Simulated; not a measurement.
# Tc(0001) / 5.0 Å vacuum / Tc(0001): how fine must the k-mesh be?, part 2 of 2

How does the current of Tc(0001) / 5.0 Å vacuum / Tc(0001) move with the k-mesh?

unnamed code; plane-wave DFT, PBE, PAW files; density and current solved under bias between two reservoirs (Landauer), atoms on ideal sites.

So far. Step 4 (Transmission mesh of span 50 Å): The biased cycles converged, and the potential of a lead differs from one period to the next by at most 69 meV, more than the few hundredths of an eV wanted.

## Step 5: Transmission mesh of span 90 Å

This rung takes 12×12 points for the density and 38×38 for the transmission; the ladder names a rung by the width, 90 Å, that the transmission's count times the spacing of lattice rows has to reach.

input.yaml

```yaml
crystal:
  lattice:
    - [2.74, 0.0, 0.0]
    - [-1.37, 2.3729096064, 0.0]
    - [0.0, 0.0, 67.378]
  atoms:
    - { symbol: Tc, position: [0.3333333333, 0.6666666667, 0.1038914779] }
    - { symbol: Tc, position: [0.6666666667, 0.3333333333, 0.1365282436] }
    - { symbol: Tc, position: [0.3333333333, 0.6666666667, 0.1691650094] }
    - { symbol: Tc, position: [0.6666666667, 0.3333333333, 0.2018017751] }
    - { symbol: Tc, position: [0.3333333333, 0.6666666667, 0.2344385408] }
    - { symbol: Tc, position: [0.6666666667, 0.3333333333, 0.2670753065] }
    - { symbol: Tc, position: [0.3333333333, 0.6666666667, 0.2997120722] }
    - { symbol: Tc, position: [0.6666666667, 0.3333333333, 0.3323488379] }
    - { symbol: Tc, position: [0.3333333333, 0.6666666667, 0.3649856036] }
    - { symbol: Tc, position: [0.6666666667, 0.3333333333, 0.3976223693] }
    - { symbol: Tc, position: [0.3333333333, 0.6666666667, 0.430259135] }
    - { symbol: Tc, position: [0.6666666667, 0.3333333333, 0.4628959007] }
    - { symbol: Tc, position: [0.6666666667, 0.3333333333, 0.5371040993] }
    - { symbol: Tc, position: [0.3333333333, 0.6666666667, 0.569740865] }
    - { symbol: Tc, position: [0.6666666667, 0.3333333333, 0.6023776307] }
    - { symbol: Tc, position: [0.3333333333, 0.6666666667, 0.6350143964] }
    - { symbol: Tc, position: [0.6666666667, 0.3333333333, 0.6676511621] }
    - { symbol: Tc, position: [0.3333333333, 0.6666666667, 0.7002879278] }
    - { symbol: Tc, position: [0.6666666667, 0.3333333333, 0.7329246935] }
    - { symbol: Tc, position: [0.3333333333, 0.6666666667, 0.7655614592] }
    - { symbol: Tc, position: [0.6666666667, 0.3333333333, 0.7981982249] }
    - { symbol: Tc, position: [0.3333333333, 0.6666666667, 0.8308349906] }
    - { symbol: Tc, position: [0.6666666667, 0.3333333333, 0.8634717564] }
    - { symbol: Tc, position: [0.3333333333, 0.6666666667, 0.8961085221] }
kpoints:
  mp_grid: { grid: [12, 12, 1] }
hamiltonian:
  xc: pbe
scf:
  occupations: { method: fermi_dirac, width: 0.1 }
  max_iter: 80
output:
  current_voltage:
    leads: [[5, 7], [17, 19]]
    bias: [0.5]
    kmesh: [38, 38]
    de: 0.036
    electrode_ends: [11, 12]
  write_potential: true
  write_density: true
  volumetric_format: npy
```

On the command line:

```bash
> dft run input.yaml --threads 4 --pin off --max-ram 15360MiB --backend cpu --events-out ev --progress --plain --runs-dir out
```

Numbers of over 12 decimals in the logs are rounded to 6 here.

Log:

```text
[...]
Crystal: 24 atoms, lattice volume = 438.076 Å³
Basis set: ecut = 500 eV, 10793 PW (Γ)
Bands: 216, of which v1, the nominal top of the filled ones, is band 180 counted from 1 (179 counted from 0)
Symmetry: 12 space group operations
[...]
k-points: 19 of 144 (time reversal used)
[...]
SCF iter   1: F=—  HF=-129558.274468 eV  |F-HF|=—  |Δ(HF+E_count)|=         —  Δρ=6.06e-2  dr2=4.33e2  ethr=3.10e-3  ⟨swp⟩=7.2  Hψ=16568  notcnv=0  defer=2
[...]
SCF iter  10: F=-129549.358216 eV  HF=-129549.358216 eV  |F-HF|=1.16e-8  |Δ(HF+E_count)|=   9.84e-9  Δρ=1.46e-6  dr2=1.88e-8  ethr=2.78e-11  ⟨swp⟩=6.7  Hψ=11837  notcnv=0
SCF 1 converged in 10 iterations: F = -129549.358216 eV  dr2 = 1.88e-8
[...]
bias +0 V, iteration  1: dr2 1.86e-1 eV, mean Fermi level 16.5806 eV
bias +0 V, iteration  2: dr2 5.90e-4 eV, mean Fermi level 16.5820 eV
bias +0 V, iteration  3: dr2 7.16e-5 eV, mean Fermi level 16.5821 eV
bias +0 V, iteration  4: dr2 2.47e-6 eV, mean Fermi level 16.5822 eV
bias +0 V, iteration  5: dr2 1.05e-7 eV, mean Fermi level 16.5822 eV
bias +0 V, iteration  6: dr2 1.38e-8 eV, mean Fermi level 16.5822 eV
bias +0.5 V, iteration  1: dr2 9.21e2 eV, mean Fermi level 16.5976 eV
bias +0.5 V, iteration  2: dr2 4.55e1 eV, mean Fermi level 16.5803 eV
bias +0.5 V, iteration  3: dr2 2.76e-1 eV, mean Fermi level 16.5835 eV
bias +0.5 V, iteration  4: dr2 4.20e-4 eV, mean Fermi level 16.5834 eV
bias +0.5 V, iteration  5: dr2 1.25e-5 eV, mean Fermi level 16.5836 eV
bias +0.5 V, iteration  6: dr2 6.33e-6 eV, mean Fermi level 16.5836 eV
bias +0.5 V, iteration  7: dr2 9.62e-7 eV, mean Fermi level 16.5837 eV
bias +0.5 V, iteration  8: dr2 1.31e-8 eV, mean Fermi level 16.5837 eV
transmission: 616 of 6160 steps passed
transmission: 1232 of 6160 steps passed
[...]
transmission: 6160 of 6160 steps passed
[...]
SCF converged after 10 iterations
Free energy (F): -129549.358216 eV
[...]
Internal energy: -129548.486330 eV  (E = F + TS)
E sigma→0 (E₀):  -129548.922273 eV
Entropy (-TS):   -0.871886 eV (-36.329 meV/atom)
Fermi energy:    16.575799 eV
[...]
--- Band table (eV; the first three rows and the last of 19) ---
  k-point 0: bands = [... 176 lower, 15.6127, 15.6127, 15.6127, 15.6127, 15.7023, 15.7023, 15.7023, 15.7023, ... 32 higher]
  k-point 1: bands = [... 176 lower, 15.5609, 15.5856, 15.6848, 15.6849, 15.8089, 15.8090, 15.8658, 15.9077, ... 32 higher]
  k-point 2: bands = [... 176 lower, 15.8268, 15.8268, 15.8517, 15.8518, 15.9135, 15.9657, 16.0130, 16.0348, ... 32 higher]
  k-point 18: bands = [... 176 lower, 16.4412, 16.4412, 16.5014, 16.5014, 16.5794, 16.5804, 16.9433, 16.9459, ... 32 higher]
--- Current–voltage curve ---
[...]
electrodes : end at 31.19 and 36.19 Å
  density    : 354 bands, filled at a thermal energy of 1.000e-1 eV; current at 300 K
[...]
At 0 V the conductance is 1.0291e-5 S, 1.5828e14 S/m².
```

Run time: 26 min. Hardware: 4 threads of Arm Neoverse V1, shared host; peak memory 5.8 GiB; 87 min of CPU time.

This step gave:

```
free energy                               : -129549.3582 eV
energy at zero smearing                   : -129548.9223 eV
Fermi energy                              : 16.58 eV
conductance at 0 V                        : 1.58e14 S/m²
conductance at 0 V per cell               : 0.1328 G₀
current at 0.5 V                          : 2.89e-6 A
voltage drop at 0.5 V                     : 0.4488 V
I/V at the lowest positive bias, per cell : 0.07466 G₀
```

Cell area 6.502 Å². Current through one cell, I against bias:

```
bias (V)  current through one cell, I (μA)
   0.000                                 0
   0.500                              2.89
```

Curves for up to five of the biases; the window between the two Fermi levels is ±V/2. The transmission per spin, zone mean by energy, zero at the mean Fermi level; read off at these points:

```csv
energy (eV),0 V,0.5 V
-0.540,-,0.0739
-0.504,-,0.0709
-0.468,-,0.0626
-0.432,-,0.0679
-0.396,-,0.0735
-0.360,-,0.0715
-0.324,-,0.0779
-0.288,0.113,0.0788
-0.252,0.0944,0.0889
-0.216,0.123,0.108
-0.180,0.110,0.0959
-0.144,0.0953,0.0865
-0.108,0.104,0.0626
-0.072,0.133,0.0680
-0.036,0.132,0.0548
0.000,0.134,0.0653
0.036,0.131,0.0590
0.072,0.130,0.0625
0.108,0.133,0.0641
0.144,0.142,0.0737
0.180,0.123,0.0746
0.216,0.127,0.0932
0.252,0.134,0.101
0.288,0.130,0.0893
0.324,-,0.0833
0.360,-,0.104
0.396,-,0.0867
0.432,-,0.0921
0.468,-,0.0874
0.504,-,0.0989
0.540,-,0.0986
```

Open channels of the leads at 0 V, zone mean against energy, zero at the Fermi level:

```
energy (eV)  channels left  channels right
     -0.288           1.58            1.58
     -0.252           1.54            1.54
     -0.216           1.58            1.58
     -0.180           1.54            1.54
     -0.144           1.49            1.49
     -0.108            1.5             1.5
     -0.072           1.49            1.49
     -0.036           1.48            1.48
      0.000           1.50            1.50
      0.036           1.49            1.49
      0.072           1.46            1.46
      0.108           1.46            1.46
      0.144           1.44            1.44
      0.180           1.45            1.45
      0.216           1.40            1.40
      0.252           1.40            1.40
      0.288           1.44            1.44
```

The Hartree potential energy less that at 0 V, planar mean, 0.5 V by z:

```csv
z (Å),"Hartree potential energy less that at 0 V, planar mean, 0.5 V (eV)"
2.5,0.123
5.0,0.236
7.5,0.251
10.0,0.251
12.5,0.250
15.0,0.246
17.5,0.242
20.0,0.236
22.5,0.232
25.0,0.220
27.5,0.216
30.0,0.205
32.5,0.122
35.0,-0.165
37.5,-0.202
40.0,-0.215
42.5,-0.216
45.0,-0.230
47.5,-0.234
50.0,-0.238
52.5,-0.244
55.0,-0.247
57.5,-0.249
60.0,-0.248
62.5,-0.231
65.0,-0.117
```

The conductance at 0 V is 1.6e14 S/m², 14 % over the 1.4e14 S/m² of the last finished run.

## Step 6: The ladder

This step: plane-wave DFT, PBE, PAW files; density and current solved under bias between two reservoirs (Landauer), atoms on ideal sites; current against the mesh across the current.

Current at 0.5 V against span of the transmission's mesh:

```csv
span of the transmission's mesh (Å),current at 0.5 V (μA)
12.0,2.74
25.0,3.13
50.0,2.95
90.0,2.89
```

Conductance at 0 V against span of the transmission's mesh:

```
span of the transmission's mesh (Å)  conductance at 0 V (S/m²)
                               12.0                     1.7e14
                               25.0                     1.3e14
                               50.0                     1.4e14
                               90.0                     1.6e14
```

## Step 7: Outcome

- current at 0.5 V, least span asked of the mesh across the current 50 Å: 2.953 µA
- current at 0.5 V, least span asked of the mesh across the current 90 Å: 2.892 µA

Over the ladder the current at 0.5 V spans 14 %. Against the dearest finished run (26 min), the cheapest (4 min) is 5.2 % off in the current and the next-dearest (12 min) 2.1 %. The dearest run is a reference, not a converged limit. Both meshes change along the ladder, but the two middle rungs share the density's mesh: between them the current moves by 5.5 %, the effect of the transmission's mesh alone. On every other k-point the current of the dearest run differs by up to 5.8 % (at 0.5 V), a sign, though no proof, that the mesh serves. The drop across the junction at 0.5 V runs from 0.449 to 0.462 V, and the leads' misfit from 33 to 69 meV.

[Logs are printed without paths, hosts, clocks, repeated set-up lines and the standing remarks that a program may print on its own settings, such as how far it seeks lower states.]

[Hosts, paths, dates, database ids (printed as entryN), source tags and the programs' standing remarks are cut or masked in the printed files.]
